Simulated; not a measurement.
# Simulated STM of W(100)-p(2x2)-K surface alloy, part 2 of 3

Aim: Tersoff-Hamann images and vacuum spectra of W(100)-p(2x2)-K surface alloy.

Plane-wave DFT, PBE, built-in PAW (the session's first sound run).

So far, work function, upper face (eV): step 2 (relaxation) 2.69.

## 3. Band densities for the images

This step: plane-wave DFT, PBE, built-in PAW; Tersoff-Hamann images.

In the Tersoff-Hamann model the current follows the density of the states between the Fermi level and the bias, at the tip's place. That density is a faint tail, so the mesh is dense, empty bands are added and converged tightly, and narrow windows give the spectrum.

The input, input.yaml:

```yaml
crystal:
  lattice:
    - [6.32, 0.0, 0.0]
    - [0.0, 6.32, 0.0]
    - [0.0, 0.0, 24.276]
  atoms:
    - { symbol: W, position: [0.0, 0.0, 0.350140056] }
    - { symbol: W, position: [0.0, 0.5, 0.350140056] }
    - { symbol: W, position: [0.5, 0.0, 0.350140056] }
    - { symbol: W, position: [0.5, 0.5, 0.350140056] }
    - { symbol: W, position: [0.25, 0.25, 0.4152249135] }
    - { symbol: W, position: [0.25, 0.75, 0.4152249135] }
    - { symbol: W, position: [0.75, 0.25, 0.4152249135] }
    - { symbol: W, position: [0.75, 0.75, 0.4152249135] }
    - { symbol: W, position: [0.0, 0.0, 0.4821051302] }
    - { symbol: W, position: [0.0, 0.5, 0.479930759] }
    - { symbol: W, position: [0.5, 0.0, 0.479930759] }
    - { symbol: W, position: [0.5, 0.5, 0.4807038816] }
    - { symbol: W, position: [0.2515724854, 0.2515724854, 0.5479832087] }
    - { symbol: W, position: [0.2515724854, 0.7484275146, 0.5479832087] }
    - { symbol: W, position: [0.7484275146, 0.2515724854, 0.5479832087] }
    - { symbol: W, position: [0.7484275146, 0.7484275146, 0.5479832087] }
    - { symbol: W, position: [0.0, 0.0, 0.6071363805] }
    - { symbol: W, position: [0.0, 0.5, 0.6040836786] }
    - { symbol: W, position: [0.5, 0.0, 0.6040836786] }
    - { symbol: K, position: [0.5, 0.5, 0.6779381608] }
kpoints:
  mp_grid: { grid: [10, 10, 1] }
hamiltonian:
  xc: pbe
scf:
  occupations: { method: fermi_dirac, width: 0.05 }
  convergence: { dr2_threshold: 1.0e-09 }
  n_extra_bands: 38
efield:
  axis: 3
  dipole_correction: true
  ramp_position: 0.97
  ramp_width: 0.06
output:
  band_densities:
    - { e_range: [-0.1, 0] }
    - { e_range: [-0.5, 0] }
    - { e_range: [-1.0, 0] }
    - { e_range: [0, 0.1] }
    - { e_range: [0, 0.5] }
    - { e_range: [0, 1.0] }
    - { e_range: [-2.0, -1.8] }
    - { e_range: [-1.8, -1.6] }
    - { e_range: [-1.6, -1.4] }
    - { e_range: [-1.4, -1.2] }
    - { e_range: [-1.2, -1.0] }
    - { e_range: [-1.0, -0.8] }
    - { e_range: [-0.8, -0.6] }
    - { e_range: [-0.6, -0.4] }
    - { e_range: [-0.4, -0.2] }
    - { e_range: [-0.2, 0.0] }
    - { e_range: [0.0, 0.2] }
    - { e_range: [0.2, 0.4] }
    - { e_range: [0.4, 0.6] }
    - { e_range: [0.6, 0.8] }
    - { e_range: [0.8, 1.0] }
    - { e_range: [1.0, 1.2] }
    - { e_range: [1.2, 1.4] }
    - { e_range: [1.4, 1.6] }
    - { e_range: [1.6, 1.8] }
    - { e_range: [1.8, 2.0] }
  band_residual_tolerance: 0.0001
  dos: { projected: true, e_range: [-5, 4] }
  write_potential: true
  write_density: true
  volumetric_format: npy
```

Launch:

```bash
dft run input.yaml --threads 8 --pin off --max-ram 12288MiB --backend cpu --events-out ev --progress --plain --runs-dir out
```

Numbers of over 12 decimals in the logs are rounded to 6 here.

Log:

```text
[...]
Crystal: 20 atoms, lattice volume = 969.642 Å³
Basis set: ecut = 420 eV, 19021 PW (Γ)
Bands: 176, of which v1, the nominal top of the filled ones, is band 138 counted from 1 (137 counted from 0)
Symmetry: 8 space group operations
[...]
k-points: 21 of 100
[...]
SCF iter   1: F=—  HF=-198830.588069 eV  |F-HF|=—  |Δ(HF+E_count)|=         —  Δρ=6.09e-3  dr2=2.21e0  ethr=1.77e-3  p=0.462 e·Å  D=8.61e-2 V/Å  ΔV_dip=-2.09 eV  dr2_dipole=6.22e-1  V_vac-E_F(+/−)=2.37/4.46 eV  ⟨swp⟩=9.8  Hψ=17575  notcnv=0  defer=134
[...]
SCF iter  12: F=-198830.443828 eV  HF=-198830.443828 eV  |F-HF|=8.73e-11  |Δ(HF+E_count)|=  6.11e-10  Δρ=1.07e-7  dr2=3.96e-10  ethr=1.00e-12  p=0.325 e·Å  D=6.06e-2 V/Å  ΔV_dip=-1.47 eV  dr2_dipole=2.16e-13  V_vac-E_F(+/−)=2.73/4.21 eV  ⟨swp⟩=19.3  Hψ=15735  notcnv=0
SCF 1 converged in 12 iterations: F = -198830.443828 eV  dr2 = 3.96e-10
[...]
NSCF: frozen V_eff on 3 k-points
efield: sawtooth ramp at fractional position 0.9700 (kept from the solve that this one continues, or follows in the run), width 0.0600; the density the first Hamiltonian is built on has a dipole p = 0.325 e·Å; the dipole correction subtracts the counter field D = 6.06e-2 V/Å, which shifts the + side's vacuum level by -1.47 eV against the − side's; the planar-averaged density in the ramp window peaks in size at 1.4e-6 e/Å³
[...]
SCF converged after 12 iterations
Free energy (F): -198830.443828 eV
[...]
Internal energy: -198830.249388 eV  (E = F + TS)
E sigma→0 (E₀):  -198830.346608 eV
Entropy (-TS):   -0.194440 eV (-9.722 meV/atom)
Fermi energy:    4.920431 eV
Dipole field:    D = 0.060622 V/Å  (p = 0.324847 e·Å, saw-weighted, corrected)
Work function:   Φ+ = 2.7341 eV   Φ− = 4.2058 eV
[...]
--- Band table (eV; the first three rows and the last of 21) ---
  k-point 0: bands = [... 134 lower, 4.8215, 4.8238, 4.9851, 5.0241, 5.1525, 5.1525, 5.1897, 5.7982, ... 34 higher]
  k-point 1: bands = [... 134 lower, 4.7734, 4.8393, 4.9775, 5.0601, 5.0948, 5.2834, 5.2915, 5.6633, ... 34 higher]
  k-point 2: bands = [... 134 lower, 4.7793, 4.8288, 4.9428, 4.9801, 5.1687, 5.2659, 5.4359, 5.5774, ... 34 higher]
  k-point 20: bands = [... 134 lower, 4.6440, 4.7306, 4.7477, 4.7477, 4.7507, 4.8764, 4.8764, 4.8794, ... 34 higher]
--- Band densities, each state counted as filled ---
  window                                       electrons  max residual (eV)  cut levels
  e_range: [-0.1, 0]                            2.580000             2.9e-6           0
  e_range: [-0.5, 0]                           11.520000             2.9e-6           0
  e_range: [-1, 0]                             19.300000             2.9e-6           0
  e_range: [0, 0.1]                             2.580000             1.0e-5           0
  e_range: [0, 0.5]                             8.560000             2.4e-5           0
  e_range: [0, 1]                              17.180000             4.8e-5           0
  e_range: [-2, -1.8]                           5.080000             2.2e-6           0
  e_range: [-1.8, -1.6]                         4.740000             2.1e-6           0
  e_range: [-1.6, -1.4]                         4.980000             2.2e-6           0
  e_range: [-1.4, -1.2]                         3.700000             2.2e-6           0
  e_range: [-1.2, -1]                           3.940000             2.2e-6           0
  e_range: [-1, -0.8]                           3.220000             2.2e-6           0
  e_range: [-0.8, -0.6]                         3.240000             1.2e-6           0
  e_range: [-0.6, -0.4]                         2.860000             1.4e-6           0
  e_range: [-0.4, -0.2]                         4.720000             1.5e-6           0
  e_range: [-0.2, 0]                            5.260000             2.9e-6           0
  e_range: [0, 0.2]                             4.220000             1.8e-5           0
  e_range: [0.2, 0.4]                           2.860000             2.4e-5           0
  e_range: [0.4, 0.6]                           2.680000             4.5e-5           0
  e_range: [0.6, 0.8]                           3.640000             4.8e-5           0
  e_range: [0.8, 1]                             3.780000             3.0e-5           0
  e_range: [1, 1.2]                             3.900000             3.5e-5           0
  e_range: [1.2, 1.4]                           5.300000             4.0e-5           0
  e_range: [1.4, 1.6]                           5.580000             3.4e-5           0
  e_range: [1.6, 1.8]                           5.220000             3.4e-5           0
  e_range: [1.8, 2]                             4.680000             3.4e-5           0
```

Elapsed: 90 s, on 8 threads of AMD EPYC 7B13 (Zen 3), shared host; peak memory 7.8 GiB.

Reading the cycles: dr2 is the Hartree energy of the density residual (eV), the measure of convergence; HF is the Harris–Foulkes estimate of the energy, which meets the free energy F at convergence.

This step gave:

```
energy at zero smearing        : -198830.3466 eV
work function, upper face      : 2.734 eV
work function, lower face      : 4.206 eV
dipole along the normal        : 0.3248 e·Å
decay constant at -0.1 V       : 0.8261 Å⁻¹
decay constant at -0.5 V       : 0.8399 Å⁻¹
decay constant at -1 V         : 0.8490 Å⁻¹
decay constant at +0.1 V       : 0.8496 Å⁻¹
decay constant at +0.5 V       : 0.8207 Å⁻¹
decay constant at +1 V         : 0.8046 Å⁻¹
step between the vacuum levels : -1.472 eV
```

Tip height over the top atom over a1 and a2. Constant current at the density 4.215e-07 e/Å^3, sample bias +0.1 V.

Ten even steps from '_' (4.83 Å) to '@' (5.07 Å):
```
@@@@@@@@@@@@@@%%%%%%######%%%%%%%%@@@@@@@@@@@@
@@@@@@@@@@@@%%%%%%##########%%%%%%@@@@@@@@@@@@
@@@@@@@@@@@@%%%%##############%%%%%%@@@@@@@@@@
@@@@@@@@@@%%%%####**********####%%%%%%@@@@@@@@
@@@@@@@@%%%%####****++++++++****####%%%%@@@@@@
@@@@%%%%%%####**++++========++****####%%%%@@@@
%%%%%%%%####**++====--------==++++**##%%%%%%%%
%%%%%%####**++==----::::::::--==++****##%%%%%%
%%%%####**++==----::........::--==++**####%%%%
%%######**++==--::..______....::--==++**####%%
######****++==--....________..::--==++**######
######****++==::..__________..::--==++**######
######****++==--::..________..::--==++**######
%%%%####**++==--::....__....::--==++****####%%
%%%%%%##****++==--::::....::----==++**####%%%%
%%%%%%%%##**++++==----::------==++**####%%%%%%
@@@@%%%%####**++++============++**####%%%%%%@@
@@@@@@%%%%####****++++++++++++**####%%%%@@@@@@
@@@@@@@@%%%%####**************####%%%%@@@@@@@@
@@@@@@@@@@%%%%%%####******######%%%%@@@@@@@@@@
@@@@@@@@@@@@%%%%%%############%%%%%%@@@@@@@@@@
@@@@@@@@@@@@@@%%%%%%########%%%%%%@@@@@@@@@@@@
@@@@@@@@@@@@@@%%%%%%######%%%%%%%%@@@@@@@@@@@@
```
Columns: a1 from 0 to 0.978; rows upwards: a2 from 0 to 0.978.

Tip height over the top atom over a1 and a2. Constant current at the density 4.350e-06 e/Å^3, sample bias +0.5 V.

Ten even steps from '_' (4.92 Å) to '@' (5.06 Å):
```
@@@@@@@@@@%%####**************####%%%%@@@@@@@@
@@@@@@@@%%%%####******++++****####%%%%@@@@@@@@
@@@@@@%%%%####****++++++++++****####%%%%@@@@@@
@@@@%%%%%%##****++++++==++++++****####%%%%@@@@
%%%%%%%%##****++++============++++**####%%%%%%
%%%%####****++====----------====++++**####%%%%
######****++====--::::::::::----==++++**######
####****++++==--::::........::----==++****####
******++++==--::::....____....::--====++******
******++====--::..__________....::--==++++****
****++++==--::::..____________..::--==++++++**
****++++==--::::..____________..::--====++++**
****++++==----::..__________....::--==++++****
******++++==--::....________..::::--==++++****
##******++==----::..........::::--==++++******
######**++++==----::::::::::::--====++****####
########**++++==------::::----====++****######
%%%%%%####**++++====------====++++****####%%%%
@@%%%%%%####**++++++========++++****##%%%%%%@@
@@@@@@%%%%####****++++++++++++****##%%%%%%@@@@
@@@@@@@@%%%%####****++++++******####%%%%@@@@@@
@@@@@@@@%%%%####**************####%%%%@@@@@@@@
@@@@@@@@@@%%######************####%%%%@@@@@@@@
```
Columns: a1 from 0 to 0.978; rows upwards: a2 from 0 to 0.978.

Tip height over the top atom over a1 and a2. Constant current at the density 2.671e-04 e/Å^3, sample bias +1 V.

Values in Å, 12 rows by 16 columns, each cell a mean:
```
2.99 2.99 2.99 3.00 3.01 3.03 3.05 3.07 3.07 3.06 3.04 3.02 3.00 2.99 2.99 2.99
2.99 2.99 2.99 2.99 3.00 3.01 3.03 3.04 3.04 3.04 3.02 3.00 2.99 2.99 2.99 2.99
3.00 3.00 2.99 2.99 2.99 2.99 3.00 3.01 3.01 3.00 2.99 2.99 2.98 2.99 2.99 3.00
3.02 3.02 3.00 2.99 2.98 2.97 2.97 2.97 2.97 2.97 2.97 2.97 2.98 3.00 3.01 3.02
3.05 3.04 3.02 3.00 2.98 2.96 2.95 2.95 2.94 2.95 2.95 2.97 2.99 3.02 3.04 3.05
3.07 3.06 3.04 3.01 2.98 2.96 2.94 2.94 2.93 2.94 2.95 2.97 3.00 3.03 3.06 3.07
3.07 3.06 3.04 3.01 2.98 2.96 2.94 2.94 2.94 2.94 2.95 2.97 3.00 3.03 3.05 3.07
3.04 3.04 3.02 3.00 2.98 2.96 2.95 2.95 2.95 2.95 2.96 2.97 2.99 3.01 3.03 3.04
3.01 3.01 3.00 2.99 2.98 2.97 2.97 2.98 2.98 2.98 2.97 2.98 2.98 2.99 3.01 3.01
3.00 2.99 2.99 2.99 2.99 3.00 3.01 3.02 3.02 3.01 3.00 2.99 2.99 2.99 2.99 2.99
2.99 2.99 2.99 2.99 3.00 3.02 3.04 3.05 3.05 3.04 3.03 3.01 2.99 2.99 2.99 2.99
2.99 2.99 2.99 3.00 3.01 3.03 3.05 3.07 3.07 3.06 3.04 3.02 3.00 2.99 2.99 2.99
```
Columns: a1 from 0 to 0.978; rows upwards: a2 from 0 to 0.978.

Tip height over the top atom over a1 and a2. Constant current at the density 7.040e-06 e/Å^3, sample bias -1 V.

Values in Å, 12 rows by 16 columns, each cell a mean:
```
4.89 4.90 4.92 4.94 4.96 4.98 5.00 5.01 5.01 5.00 4.99 4.97 4.94 4.92 4.90 4.89
4.91 4.92 4.93 4.95 4.97 4.99 5.01 5.02 5.02 5.01 5.00 4.98 4.96 4.94 4.92 4.91
4.94 4.94 4.96 4.97 4.99 5.01 5.02 5.03 5.03 5.03 5.02 5.00 4.98 4.96 4.95 4.94
4.97 4.97 4.99 5.00 5.02 5.03 5.04 5.05 5.05 5.05 5.04 5.02 5.01 4.99 4.98 4.97
5.00 5.00 5.01 5.02 5.03 5.05 5.06 5.07 5.07 5.06 5.05 5.04 5.03 5.01 5.00 5.00
5.01 5.01 5.02 5.03 5.04 5.06 5.07 5.07 5.07 5.07 5.06 5.05 5.04 5.02 5.01 5.01
5.01 5.01 5.02 5.03 5.04 5.06 5.06 5.07 5.07 5.07 5.06 5.05 5.03 5.02 5.01 5.01
4.99 4.99 5.00 5.02 5.03 5.04 5.05 5.06 5.06 5.06 5.05 5.04 5.02 5.01 5.00 4.99
4.96 4.97 4.98 4.99 5.01 5.03 5.04 5.05 5.05 5.04 5.03 5.02 5.00 4.98 4.97 4.96
4.93 4.94 4.95 4.97 4.99 5.01 5.02 5.03 5.03 5.02 5.01 4.99 4.97 4.96 4.94 4.93
4.91 4.91 4.93 4.95 4.97 4.99 5.00 5.01 5.02 5.01 5.00 4.98 4.95 4.93 4.91 4.91
4.89 4.90 4.91 4.94 4.96 4.98 5.00 5.01 5.01 5.00 4.99 4.97 4.94 4.92 4.90 4.89
```
Columns: a1 from 0 to 0.978; rows upwards: a2 from 0 to 0.978.

Density over a1 and a2. Constant height 5 Å over the top atom, sample bias +0.1 V.

Ten even steps from '0' (3.19 × 1e-7 e/Å³) to '9' (4.78 × 1e-7 e/Å³):
```
99999988877777788999999
99999988777777788899999
99999887776666778899999
99998877666566677889999
99988776655555566788999
99887765544444456678889
88877654433233345667888
88776544322122234567788
77766543211111223456777
77765432110000123456677
77665432100000123456677
77665432100000112455677
77765432100000123456677
77765543210001123456777
88776543221111234566778
88876654332222344567788
88887665443333445677888
99888766554444556778899
99998876655555667788999
99999887766666677889999
99999888777667778899999
99999988877777788999999
99999988877777788999999
```
Columns: a1 from 0 to 0.978; rows upwards: a2 from 0 to 0.978.

Local density of states 4 A over the top atom against energy, zero at the Fermi level; values in e/(Å³ eV):

```tsv
energy (eV)	mean over the cell	over K (atom 20)	over W (atom 17)
-1.90	6.9e-7	6.3e-7	6.3e-7
-1.70	1.2e-6	6.2e-7	1.6e-6
-1.50	2.3e-6	1.8e-6	2.8e-6
-1.30	2.3e-6	2.2e-6	2.4e-6
-1.10	5.6e-6	5.8e-6	5.8e-6
-0.90	8.8e-6	1.3e-5	7.7e-6
-0.70	3.1e-6	4.3e-6	2.8e-6
-0.50	7.1e-6	1.0e-5	4.1e-6
-0.30	7.5e-5	9.0e-5	5.8e-5
-0.10	1.1e-4	1.2e-4	8.4e-5
-0.05	1.0e-4	1.1e-4	8.0e-5
0.05	2.4e-5	1.7e-5	2.7e-5
0.10	2.9e-5	2.3e-5	2.7e-5
0.30	5.9e-5	6.0e-5	6.1e-5
0.50	5.0e-5	3.3e-5	7.0e-5
0.70	5.8e-5	5.5e-5	7.0e-5
0.90	8.2e-5	8.5e-5	4.3e-5
1.10	8.6e-5	1.1e-4	2.9e-5
1.30	1.8e-4	2.1e-4	4.7e-5
1.50	1.3e-4	2.0e-4	6.2e-5
1.70	1.7e-4	3.0e-4	8.2e-5
1.90	2.0e-4	3.0e-4	1.1e-4
```

States from 0 to 0.1 eV. Table of planar mean of the window's density by height over the top atom:

```tsv
height over the top atom (Å)	planar mean of the window's density (e/Å³)
1.50	1.4e-4
1.75	9.7e-5
2.00	6.5e-5
2.25	4.3e-5
2.50	2.9e-5
2.75	1.9e-5
3.00	1.3e-5
3.25	8.3e-6
3.50	5.5e-6
3.75	3.6e-6
4.00	2.4e-6
4.25	1.5e-6
4.50	1.0e-6
4.75	6.5e-7
5.00	4.2e-7
5.25	2.7e-7
5.50	1.7e-7
5.75	1.1e-7
6.00	7.1e-8
6.25	4.5e-8
6.50	2.8e-8
```

Projected DOS per atom over height of the atomic layer and energy from the Fermi level. Layers: W4 W4 W4 W4 W3 K from below.

Values in states/eV, 22 rows by 6 columns, each cell a mean:
```
0.62 1.13 1.62 1.33 1.08 0.73
0.63 0.93 1.05 1.07 0.86 0.86
1.13 1.13 1.08 1.32 1.00 0.30
1.88 1.21 1.21 1.13 1.04 0.12
1.66 0.90 1.08 0.92 1.64 0.20
1.22 0.58 0.82 0.54 1.24 0.15
1.15 0.42 0.58 0.42 1.04 0.13
1.58 0.45 0.50 0.43 1.31 0.21
2.65 0.54 0.69 0.73 1.90 0.62
1.68 0.63 0.32 0.59 0.98 0.25
0.99 0.61 0.55 0.73 1.15 0.20
1.10 0.75 0.86 0.92 1.27 0.08
1.26 0.94 1.18 1.22 1.79 0.04
1.37 0.96 1.16 1.13 1.65 0.02
1.39 1.27 1.13 1.22 1.37 0.02
1.20 1.66 1.19 1.58 1.17 0.06
0.87 1.42 1.25 1.56 1.17 0.19
0.41 0.78 0.79 1.06 0.85 0.08
0.68 1.25 1.02 0.99 0.70 0.02
1.27 1.31 1.00 0.85 0.79 0.01
0.52 0.73 0.89 0.68 0.52 0.03
0.34 0.85 1.18 0.87 0.44 0.02
```
Columns: height of the atomic layer (Å) from 8.5 to 16.5 (not evenly spaced); rows upwards: energy from the Fermi level (eV) from -4.97 to 2.87.

Band density in the ca plane at fractional y = 0.500, with atoms of W and K within 0.2 Å of it.

Values in units of 1e-2 Å⁻³, 9 rows by 16 columns, each cell a mean:
```
2.1 2.3 0.2 0.5 0.7 0.1 1.6 1.9 1.2 0.3 0.1 0.0 0.0 0.0 0.0 0.0
1.2 0.7 0.1 0.3 0.3 0.1 0.4 0.6 0.4 0.2 0.1 0.0 0.0 0.0 0.0 0.0
1.0 0.4 0.1 0.2 0.4 0.3 0.2 0.2 0.1 0.1 0.0 0.0 0.0 0.0 0.0 0.0
1.8 1.8 0.2 0.5 0.8 0.5 0.1 0.1 0.1 0.1 0.0 0.0 0.0 0.0 0.0 0.0
1.6 1.8 0.2 0.9 1.1 0.6 0.1 0.0 0.1 0.2 0.0 0.0 0.0 0.0 0.0 0.0
1.6 1.3 0.1 0.4 0.6 0.5 0.1 0.1 0.0 0.1 0.0 0.0 0.0 0.0 0.0 0.0
0.9 0.3 0.1 0.2 0.3 0.2 0.2 0.2 0.1 0.1 0.1 0.0 0.0 0.0 0.0 0.0
1.6 1.1 0.1 0.3 0.4 0.1 0.6 1.0 0.5 0.2 0.1 0.0 0.0 0.0 0.0 0.0
2.0 2.2 0.1 0.6 0.8 0.2 2.3 2.0 1.5 0.4 0.1 0.0 0.0 0.0 0.0 0.0
```
Columns run along c (16.0 Å, from fractional 0.31 to 0.97 of the cell), rows up along a (6.3 Å). Atoms in or near the plane, at fractional coordinates: W at (0.35, 0.00), W at (0.35, 0.50), W at (0.48, 0.00), W at (0.48, 0.50), W at (0.60, 0.00), K at (0.68, 0.50).

Band density in the ca plane at fractional y = 0.500, with atoms of W and K within 0.2 Å of it.

Values in Å⁻³, 9 rows by 16 columns, each cell a mean:
```
0.12 0.12 0.01 0.02 0.03 0.01 0.06 0.08 0.04 0.01 0.00 0.00 0.00 0.00 0.00 0.00
0.06 0.04 0.01 0.01 0.01 0.01 0.02 0.03 0.01 0.01 0.00 0.00 0.00 0.00 0.00 0.00
0.05 0.03 0.01 0.01 0.01 0.01 0.01 0.01 0.00 0.00 0.00 0.00 0.00 0.00 0.00 0.00
0.11 0.11 0.01 0.02 0.03 0.02 0.01 0.00 0.00 0.00 0.00 0.00 0.00 0.00 0.00 0.00
0.10 0.11 0.02 0.03 0.04 0.02 0.01 0.00 0.01 0.01 0.00 0.00 0.00 0.00 0.00 0.00
0.10 0.09 0.01 0.01 0.02 0.02 0.01 0.00 0.00 0.00 0.00 0.00 0.00 0.00 0.00 0.00
0.04 0.02 0.01 0.01 0.01 0.01 0.02 0.01 0.01 0.00 0.00 0.00 0.00 0.00 0.00 0.00
0.08 0.06 0.01 0.01 0.02 0.00 0.03 0.04 0.02 0.01 0.00 0.00 0.00 0.00 0.00 0.00
0.11 0.12 0.01 0.03 0.03 0.01 0.09 0.08 0.05 0.01 0.00 0.00 0.00 0.00 0.00 0.00
```
Columns run along c (16.0 Å, from fractional 0.31 to 0.97 of the cell), rows up along a (6.3 Å). Atoms in or near the plane, at fractional coordinates: W at (0.35, 0.00), W at (0.35, 0.50), W at (0.48, 0.00), W at (0.48, 0.50), W at (0.60, 0.00), K at (0.68, 0.50).

(Continued in part 3 of 3.)

[Logs are printed without paths, hosts, clocks, repeated set-up lines and the standing remarks that a program may print on its own settings, such as how far it seeks lower states.]

[Hosts, paths, dates, database ids (printed as entryN), source tags and the programs' standing remarks are cut or masked in the printed files.]
